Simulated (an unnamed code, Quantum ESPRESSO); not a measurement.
# silicene, 1 layer: simulated STM images, part 4 of 4

Wanted: constant-height and constant-current maps of silicene, 1 layer.

Quantum ESPRESSO 7.5; plane-wave DFT, LDA, GBRV ultrasoft pseudopotentials; geometry and cross-check by the unnamed code with PAW datasets.

So far. Step 4 (Electrostatic potential): The vacuum is flat to 0.1 meV/Å, so its level is well defined. Inside the slab the curve depends on the local part of the pseudopotentials; only the vacuum level has a meaning of its own.

### Step 10. The same in the unnamed code

As a check, the same structure is run in the unnamed code.

Level of this step: plane-wave DFT, PBE, unnamed-code PAW (unnamed code).

input.yaml

```yaml
crystal:
  lattice:
    - [3.87, 0.0, 0.0]
    - [-1.935, 3.3515183126, 0.0]
    - [0.0, 0.0, 16.45]
  atoms:
    - { symbol: Si, position: [0.6666666667, 0.3333333333, 0.4863221884] }
    - { symbol: Si, position: [0.3333333333, 0.6666666667, 0.5136778116] }
kpoints:
  mp_grid: { grid: [18, 18, 1] }
hamiltonian:
  xc: pbe
scf:
  occupations: { method: fermi_dirac, width: 0.05 }
  convergence: { dr2_threshold: 1.0e-08 }
output:
  band_densities:
    - { e_range: [-1.0, 0.0] }
    - { e_range: [0.0, 1.0] }
    - { e_range: [-0.3, 0.0] }
    - { e_range: [0.0, 2.2] }
  write_potential: true
  write_density: true
  volumetric_format: npy
```

Started as:

```bash
dft run input.yaml --threads 2 --pin off --max-ram 4096MiB --backend cpu --events-out ev --progress --plain --runs-dir out
```

Numbers of over 12 decimals in the logs are rounded to 6 here.

The log of the run:

```text
[...]
Crystal: 2 atoms, lattice volume = 213.363 Å³
Basis set: ecut = 420 eV, 4243 PW (Γ)
Bands: 8, of which v1, the nominal top of the filled ones, is band 4 counted from 1 (3 counted from 0)
Symmetry: 12 space group operations
[...]
k-points: 37 of 324
[...]
SCF iter   1: F=—  HF=-1270.336328 eV  |F-HF|=—  |Δ(HF+E_count)|=         —  Δρ=7.59e-4  dr2=1.74e-3  ethr=1.77e-3  ⟨swp⟩=8.1  Hψ=3229  notcnv=0
[...]
SCF iter   6: F=-1270.341449 eV  HF=-1270.341449 eV  |F-HF|=5.83e-10  |Δ(HF+E_count)|=   1.20e-8  Δρ=4.62e-7  dr2=4.77e-10  ethr=8.07e-11  ⟨swp⟩=3.0  Hψ=1519  notcnv=0
SCF 1 converged in 6 iterations: F = -1270.341449 eV  dr2 = 4.77e-10
[...]
NSCF: frozen V_eff on 10 k-points
WARN: The output density's exchange-correlation potential varies sharply where the density is thin. Do not read a vacuum level from v_tot or v_xc, or from such a field of the output density. On a cell that repeats whose density bears no net charge and no dipole along the vacuum's axis use v_es (v_loc + v_h of the components); under efield.dipole_correction with no amplitude use v_es + v_field, which holds any externa [...]
SCF converged after 6 iterations
Free energy (F): -1270.341449 eV
[...]
Internal energy: -1270.340546 eV  (E = F + TS)
E sigma→0 (E₀):  -1270.340997 eV
Entropy (-TS):   -0.000903 eV (-0.451 meV/atom)
Fermi energy:    -2.512380 eV
[...]
--- Band table (eV; the first three rows and the last of 37) ---
[...]
--- Band densities, each state counted as filled ---
  window                                       electrons  max residual (eV)  cut levels
  e_range: [-1, 0]                              0.358025             9.0e-6           0
  e_range: [0, 1]                               0.611111             2.1e-4           0
  e_range: [-0.3, 0]                            0.024691             6.4e-6           0
  e_range: [0, 2.2]                             2.154321             2.2e-4           0
```

The job ended after 1 s (2 threads of AMD EPYC 9R45, shared host; peak memory 0.48 GiB).

Read from the output:

* free energy: -1270.3414 eV
* energy at zero smearing: -1270.3410 eV
* smearing term TS: 9.03e-4 eV
* Fermi energy: -2.512 eV
* corrugation, -1 to 0 eV, current set at 3.5 Å: 1.142 Å
* decay constant κ of the states from -1 to 0 eV (the density falls as exp(−2κz)): 1.465 Å⁻¹
* apparent barrier height (κ/0.512)², -1 to 0 eV: 8.176 eV
* corrugation, 0 to 1 eV, current set at 2.5 Å: 0.6851 Å
* corrugation, 0 to 1 eV, current set at 3.5 Å: 0.6268 Å
* decay constant κ of the states from 0 to 1 eV (the density falls as exp(−2κz)): 1.377 Å⁻¹
* apparent barrier height (κ/0.512)², 0 to 1 eV: 7.220 eV
* decay constant κ of the states from -0.3 to 0 eV (the density falls as exp(−2κz)): 1.485 Å⁻¹
* apparent barrier height (κ/0.512)², -0.3 to 0 eV: 8.402 eV
* corrugation, 0 to 2.2 eV, current set at 2.5 Å: 0.6852 Å

Tip height over the top atom over a1 and a2. Window -1 to 0 eV about the Fermi level; constant current, set by the mean density at 3.5 Å.

Values in Å, 12 rows by 16 columns, each cell a mean:
```
2.81 3.01 3.21 3.37 3.48 3.56 3.61 3.63 3.62 3.59 3.53 3.44 3.32 3.14 2.94 2.76
3.11 3.26 3.40 3.51 3.59 3.64 3.67 3.67 3.65 3.61 3.54 3.44 3.31 3.16 3.03 3.00
3.34 3.44 3.54 3.62 3.67 3.70 3.71 3.70 3.67 3.62 3.54 3.44 3.34 3.23 3.20 3.23
3.48 3.56 3.62 3.68 3.71 3.73 3.72 3.70 3.66 3.61 3.53 3.45 3.38 3.33 3.34 3.39
3.56 3.62 3.67 3.70 3.72 3.72 3.71 3.68 3.64 3.58 3.52 3.46 3.43 3.42 3.45 3.50
3.60 3.63 3.66 3.68 3.69 3.68 3.66 3.63 3.59 3.55 3.51 3.48 3.47 3.48 3.51 3.55
3.58 3.60 3.62 3.63 3.63 3.62 3.60 3.57 3.55 3.52 3.50 3.49 3.49 3.50 3.53 3.55
3.52 3.53 3.53 3.53 3.53 3.52 3.52 3.51 3.50 3.50 3.49 3.49 3.50 3.50 3.50 3.51
3.40 3.39 3.38 3.39 3.40 3.42 3.44 3.46 3.48 3.49 3.49 3.49 3.48 3.46 3.44 3.41
3.21 3.18 3.19 3.24 3.29 3.35 3.41 3.46 3.49 3.50 3.50 3.48 3.44 3.39 3.33 3.26
2.93 2.92 3.01 3.15 3.27 3.37 3.45 3.50 3.52 3.53 3.51 3.46 3.39 3.29 3.17 3.04
2.66 2.80 3.01 3.21 3.35 3.45 3.52 3.56 3.57 3.56 3.52 3.45 3.35 3.20 3.01 2.79
```
Columns: a1 from 0 to 0.963; rows upwards: a2 from 0 to 0.963.

Tip height over the top atom over a1 and a2. Window 0 to 1 eV about the Fermi level; constant current, set by the mean density at 2.5 Å.

Ten even steps from '_' (2.13 Å) to '@' (2.82 Å):
```
______..::--====++++**************++++====--::..______
____..::--==++++****############****++++==--::..______
....::--==++****####%%%%%%%%%%####****++==--::....____
..::--==++****##%%%%%%%%%%%%%%%%##****++==--::....__..
::--==++****##%%%%%%@@@@@@%%%%%%##****++==--::........
--==++****##%%%%@@@@@@@@@@@@%%%%##****++==--::......::
--==++**##%%%%@@@@@@@@@@@@@@%%%%##**++==--::::....::::
==++**##%%%%@@@@@@@@@@@@@@@@%%%%##**++==--::......::--
==++**##%%%%@@@@@@@@@@@@@@%%%%##**++==----::....::----
++**##%%%%@@@@@@@@@@@@@@@@%%%%##**++==--::::..::::--==
++**##%%%%@@@@@@@@@@@@@@%%%%##**++==--::::....::::--==
++**##%%%%@@@@@@@@@@@@%%%%##**++++==--::::..::::--==++
****##%%%%%%@@@@@@%%%%%%##****++==--::::....::::--==++
****##%%%%%%%%%%%%%%%%##****++==--::::......::::--==++
++**####%%%%%%%%%%####**++++==--::::........::::--==++
++****############****++++==--::::..........::::--==++
++++**************++++====--::::............::::--====
==++++********++++====----::::..............::::----==
====++++++++++====----::::::................::::::----
--============------::::::..................::::::----
--------------::::::::........................::::::::
::::::::::::::::........::::::::::::::::::........::::
....................::::::::::::::::::::::::..........
..____............::::::--------------::::::..........
__________....::::------============------::::....____
________....::::----====++++++++++====----::::....____
______....::----====++++++****++++++====----::....____
```
Columns: a1 from 0 to 0.963; rows upwards: a2 from 0 to 0.963.

### Step 11. Ground state, with nosym = True

A sensitivity test on the input.

Level of this step: plane-wave DFT, LDA, GBRV ultrasoft pseudopotentials (Quantum ESPRESSO 7.5).

scf.w0.in

```
&control
  prefix = 'scf.w0'
  outdir = './out'
  pseudo_dir = './pseudo'
  calculation = 'scf'
  tprnfor = .true.
/
&system
  ibrav = 0
  nat = 2
  ntyp = 1
  ecutwfc = 40
  ecutrho = 200
  occupations = 'smearing'
  smearing = 'gaussian'
  degauss = 0.01
  nosym = .true.
/
&electrons
  conv_thr = 1e-07
  mixing_beta = 0.4
  electron_maxstep = 120
  mixing_mode = 'local-TF'
/
ATOMIC_SPECIES
  Si  28.0850  si_lda_v1.uspp.F.UPF
CELL_PARAMETERS angstrom
  3.86999999997357 0.00000000000000 0.00000000000000
  -1.93499999998679 3.35151831262289 0.00000000000000
  0.00000000000000 0.00000000000000 16.45000000000000
ATOMIC_POSITIONS crystal
  Si  0.666666666667 0.333333333333 0.486322188400
  Si  0.333333333333 0.666666666667 0.513677811600
K_POINTS automatic
  12 12 1 0 0 0
```

Started as:

```bash
OMP_NUM_THREADS=1 mpirun -n 2 pw.x -nk 2 -in scf.w0.in > scf.w0.out
```

The log of the run:

```text
[banner, memory and clock lines left out]
Program PWSCF v.7.5 starts
[citation notice left out]

[...]
bravais-lattice index     =            0
     lattice parameter (alat)  =       7.3132  a.u.
     unit-cell volume          =    1439.8428 (a.u.)^3
     number of atoms/cell      =            2
     number of atomic types    =            1
     number of electrons       =         8.00
     number of Kohn-Sham states=            8
     kinetic-energy cutoff     =      40.0000  Ry
     charge density cutoff     =     200.0000  Ry
     scf convergence threshold =      1.0E-07
     mixing beta               =       0.4000
     number of iterations used =            8  local-TF  mixing
     Exchange-correlation= SLA  PZ   NOGX NOGC
                           (   1   1   0   0   0   0   0)

[...]
PseudoPot. # 1 for Si read from file:
     ./pseudo/si_lda_v1.uspp.F.UPF
     Pseudo is Ultrasoft + core correction, Zval =  4.0
     Generated by new atomic code, or converted to UPF format
     Using radial grid of  899 points,  6 beta functions with:
                l(1) =   0
                l(2) =   0
                l(3) =   1
                l(4) =   1
                l(5) =   2
                l(6) =   2
     Q(r) pseudized with  8 coefficients,  rinner =    0.900   0.900   0.900
                                                       0.900   0.900

     atomic species   valence    mass     pseudopotential
     Si                4.00    28.08500     Si( 1.00)

     No symmetry found

[...]
number of k points=    74  Gaussian smearing, width (Ry)=  0.0100
[...]
Dense  grid:    68959 G-vectors     FFT dimensions: (  36,  36, 144)

     Smooth grid:    49151 G-vectors     FFT dimensions: (  30,  30, 125)

     Initial potential from superposition of free atoms

     starting charge       7.9988, renormalised to       8.0000

     negative rho (up, down):  5.857E-04 0.000E+00
     Starting wfcs are    8 randomized atomic wfcs

     Self-consistent Calculation

     iteration #  1     ecut=    40.00 Ry     beta= 0.40
     Davidson diagonalization with overlap
     ethr =  1.00E-02,  avg # of iterations =  4.6

     Threshold (ethr) on eigenvalues was too large:
     Diagonalizing with lowered threshold

     Davidson diagonalization with overlap
     ethr =  7.92E-04,  avg # of iterations =  1.2

     negative rho (up, down):  1.727E-04 0.000E+00

     total energy              =     -19.16215640 Ry
     estimated scf accuracy    <       0.06746054 Ry

     iteration #  2     ecut=    40.00 Ry     beta= 0.40
[...]
negative rho (up, down):  7.877E-07 0.000E+00

[...]
total energy              =     -19.14591978 Ry
     estimated scf accuracy    <       0.03788474 Ry

     iteration #  3     ecut=    40.00 Ry     beta= 0.40
[...]
negative rho (up, down):  2.094E-08 0.000E+00

[...]
total energy              =     -19.14937834 Ry
     estimated scf accuracy    <       0.00287931 Ry

     iteration #  4     ecut=    40.00 Ry     beta= 0.40
[...]
total energy              =     -19.14854934 Ry
     estimated scf accuracy    <       0.00222952 Ry

     iteration #  5     ecut=    40.00 Ry     beta= 0.40
[...]
negative rho (up, down):  1.014E-05 0.000E+00

[...]
total energy              =     -19.14868068 Ry
     estimated scf accuracy    <       0.00056261 Ry

     iteration #  6     ecut=    40.00 Ry     beta= 0.40
[...]
negative rho (up, down):  9.910E-04 0.000E+00

[...]
total energy              =     -19.14864699 Ry
     estimated scf accuracy    <       0.00022005 Ry

     iteration #  7     ecut=    40.00 Ry     beta= 0.40
[...]
negative rho (up, down):  1.960E-03 0.000E+00

[...]
total energy              =     -19.14878341 Ry
     estimated scf accuracy    <       0.00009655 Ry

     iteration #  8     ecut=    40.00 Ry     beta= 0.40
[...]
negative rho (up, down):  8.255E-04 0.000E+00

[...]
total energy              =     -19.14879830 Ry
     estimated scf accuracy    <       0.00000416 Ry

     iteration #  9     ecut=    40.00 Ry     beta= 0.40
[...]
negative rho (up, down):  7.825E-04 0.000E+00

[...]
total energy              =     -19.14880127 Ry
     estimated scf accuracy    <       0.00000184 Ry

     iteration # 10     ecut=    40.00 Ry     beta= 0.40
[...]
negative rho (up, down):  7.807E-04 0.000E+00

[...]
End of self-consistent calculation

          k = 0.0000 0.0000 0.0000 (  6201 PWs)   bands (ev):

   -13.7774  -5.8736  -3.9611  -3.9611  -0.9679  -0.1624   0.2389   0.2389

          k = 0.0000 0.0962 0.0000 (  6183 PWs)   bands (ev):

   -13.6967  -5.8184  -4.5770  -4.1049  -0.5428  -0.1066   0.2947   0.5378

[...]
the Fermi energy is    -2.7008 ev

!    total energy              =     -19.14880151 Ry
     estimated scf accuracy    <       0.00000003 Ry
     smearing contrib. (-TS)   =      -0.00015672 Ry
     internal energy E=F+TS    =     -19.14864479 Ry

     The total energy is F=E-TS. E is the sum of the following terms:
     one-electron contribution =     -61.86346900 Ry
     hartree contribution      =      31.92765192 Ry
     xc contribution           =      -8.43916266 Ry
     ewald contribution        =      19.22633495 Ry

     convergence has been achieved in  10 iterations

     negative rho (up, down):  7.807E-04 0.000E+00

     Forces acting on atoms (cartesian axes, Ry/au):

     atom    1 type  1   force =     0.00000022   -0.00000026    0.00390820
     atom    2 type  1   force =    -0.00000022    0.00000026   -0.00390820

     Total force =     0.005527     Total SCF correction =     0.000037

[...]
```

Beside the run it was changed from:

```
        quantity   this run  unchanged run  difference
free energy (eV)  -260.5327      -260.5327           0
  SCF iterations         10             10
```

The free energy moves by +0 meV an atom.

### Step 12. Ground state, with no degauss

One more run, with a changed input.

scf.bad.in

```
&control
  prefix = 'scf.bad'
  outdir = './out'
  pseudo_dir = './pseudo'
  calculation = 'scf'
  tprnfor = .true.
/
&system
  ibrav = 0
  nat = 2
  ntyp = 1
  ecutwfc = 40
  ecutrho = 200
  occupations = 'smearing'
  smearing = 'gaussian'
/
&electrons
  conv_thr = 1e-07
  mixing_beta = 0.4
  electron_maxstep = 60
  mixing_mode = 'local-TF'
/
ATOMIC_SPECIES
  Si  28.0850  si_lda_v1.uspp.F.UPF
CELL_PARAMETERS angstrom
  3.86999999997357 0.00000000000000 0.00000000000000
  -1.93499999998679 3.35151831262289 0.00000000000000
  0.00000000000000 0.00000000000000 16.45000000000000
ATOMIC_POSITIONS crystal
  Si  0.666666666667 0.333333333333 0.486322188400
  Si  0.333333333333 0.666666666667 0.513677811600
K_POINTS automatic
  12 12 1 0 0 0
```

Started as:

```bash
OMP_NUM_THREADS=1 mpirun -n 2 pw.x -nk 2 -in scf.bad.in > scf.bad.out
```

The log of the run:

```text
[banner, memory and clock lines left out]
Program PWSCF v.7.5 starts

          URL

 %%%%%%%%%%%%%%%%%%%%%%%%%%%%%%%%%%%%%%%%%%%%%%%%%%%%%%%%%%%%%%%%%%%%%%%%%%%%%%
     Error in routine  set_occupations (1):
      smearing requires a value for gaussian broadening (degauss)
 %%%%%%%%%%%%%%%%%%%%%%%%%%%%%%%%%%%%%%%%%%%%%%%%%%%%%%%%%%%%%%%%%%%%%%%%%%%%%%

     stopping ...
[the rest left out]
```

The program refused the input before any cycle.

The program's message: “Error in routine  set_occupations (1): smearing requires a value for gaussian broadening (degauss)”

The change that led to it: system.degauss left out.

The message: “set_occupations (1): smearing requires a value for gaussian broadening (degauss)”. Smearing needs a width: set degauss, in Ry.

### Step 13. What came out

| Quantity | Value |
| --- | --- |
| corrugation, -1 to 0 eV, current set at 3.5 Å | 1.08 Å |
| corrugation, 0 to 1 eV, current set at 2.5 Å | 0.60 Å |
| corrugation, 0 to 1 eV, current set at 3.5 Å | 0.65 Å |
| corrugation, 0 to 2.2 eV, current set at 2.5 Å | 0.67 Å |
| corrugation, 0 to 2.2 eV, current set at 3.5 Å | 0.80 Å |
| work function | 4.79 eV |

**Reading.** The largest range of heights, 1.08 Å, belongs to the window -1 to 0 eV. For filled states (-1 to 0 eV) the brightest point lies 0.0 Å, in the plane, from a top Si atom, and the map's contrast (largest over least) is 29. For empty states (0 to 1 eV) the brightest point lies 0.0 Å, in the plane, from a top Si atom, and the map's contrast (largest over least) is 5.2. A free electron at the Fermi level would decay with κ = 0.512 √4.79 = 1.12 1/Å; the first window decays with 1.44 1/Å, as deeper states and momentum along the surface both add to κ. Corrugations from the two codes differ by at most 0.09 Å. The unnamed code ran under PBE. The images are Tersoff-Hamann maps for an s-wave tip at heights below those of a real microscope, with no tip-induced band bending.

[Logs are printed without paths, hosts, clocks, repeated set-up lines and the standing remarks that a program may print on its own settings, such as how far it seeks lower states.]

[Hosts, paths, dates, database ids (printed as entryN), source tags and the programs' standing remarks are cut or masked in the printed files.]

[Maps of the electrostatic potential energy from the unnamed code leave out the sawtooth potential of an applied field or a dipole correction, so their vacuum need not be flat; planar profiles and work functions include it.]
